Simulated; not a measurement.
Entries from a set of simulations; values are calculated unless marked as measured.

```
Hf(0001) + 1 layer Zr(0001) / 4.0 Å vacuum / Hf(0001) under bias
1.0
     3.19670    0.00000    0.00000
    -1.59835    2.76842    0.00000
     0.00000    0.00000   66.09998
Hf Zr
20 1
Direct
  0.33333 0.66667 0.10590
  0.66667 0.33333 0.14416
  0.33333 0.66667 0.18242
  0.66667 0.33333 0.22068
  0.33333 0.66667 0.25894
  0.66667 0.33333 0.29719
  0.33333 0.66667 0.33545
  0.66667 0.33333 0.37371
  0.33333 0.66667 0.41197
  0.66667 0.33333 0.45023
  0.33333 0.66667 0.54977
  0.66667 0.33333 0.58803
  0.33333 0.66667 0.62629
  0.66667 0.33333 0.66455
  0.33333 0.66667 0.70281
  0.66667 0.33333 0.74106
  0.33333 0.66667 0.77932
  0.66667 0.33333 0.81758
  0.33333 0.66667 0.85584
  0.66667 0.33333 0.89410
  0.33333 0.66667 0.48926
# method: plane-wave DFT, PBE, PAW files; density and current solved under bias between two reservoirs (Landauer), atoms on ideal sites; PAW set soft_1 (and 1 further level or step)
# program: unnamed code
# settings of one run: cutoff 420 eV, 7×7×1 k-mesh, Fermi-Dirac occupations, smearing width 0.1 eV, lead face Hf(0001), overlayer Zr(0001), overlayer layers 1, gap 4 A, plane to plane, PAW set soft 1
# cost: 2 runs, 57 min in all on 4 threads of Arm Neoverse V2, shared host (the runs of this entry)
# notes: The program’s warnings: xc potential rough in thin density. Spin-orbit coupling is left out, which matters for Hf.
# conductance at 0 V: 1.3e14 S/m²
# current density at -1 V: -5.82e13 A/m²
# current density at -0.5 V: -2.98e13 A/m²
# current density at 0.5 V: 2.82e13 A/m²
# current density at 1 V: 5.52e13 A/m²
# voltage drop at 1 V: 0.814 V
```

[Logs are printed without paths, hosts, clocks, repeated set-up lines and the standing remarks that a program may print on its own settings, such as how far it seeks lower states.]

[Hosts, paths, dates, database ids (printed as entryN), source tags and the programs' standing remarks are cut or masked in the printed files.]
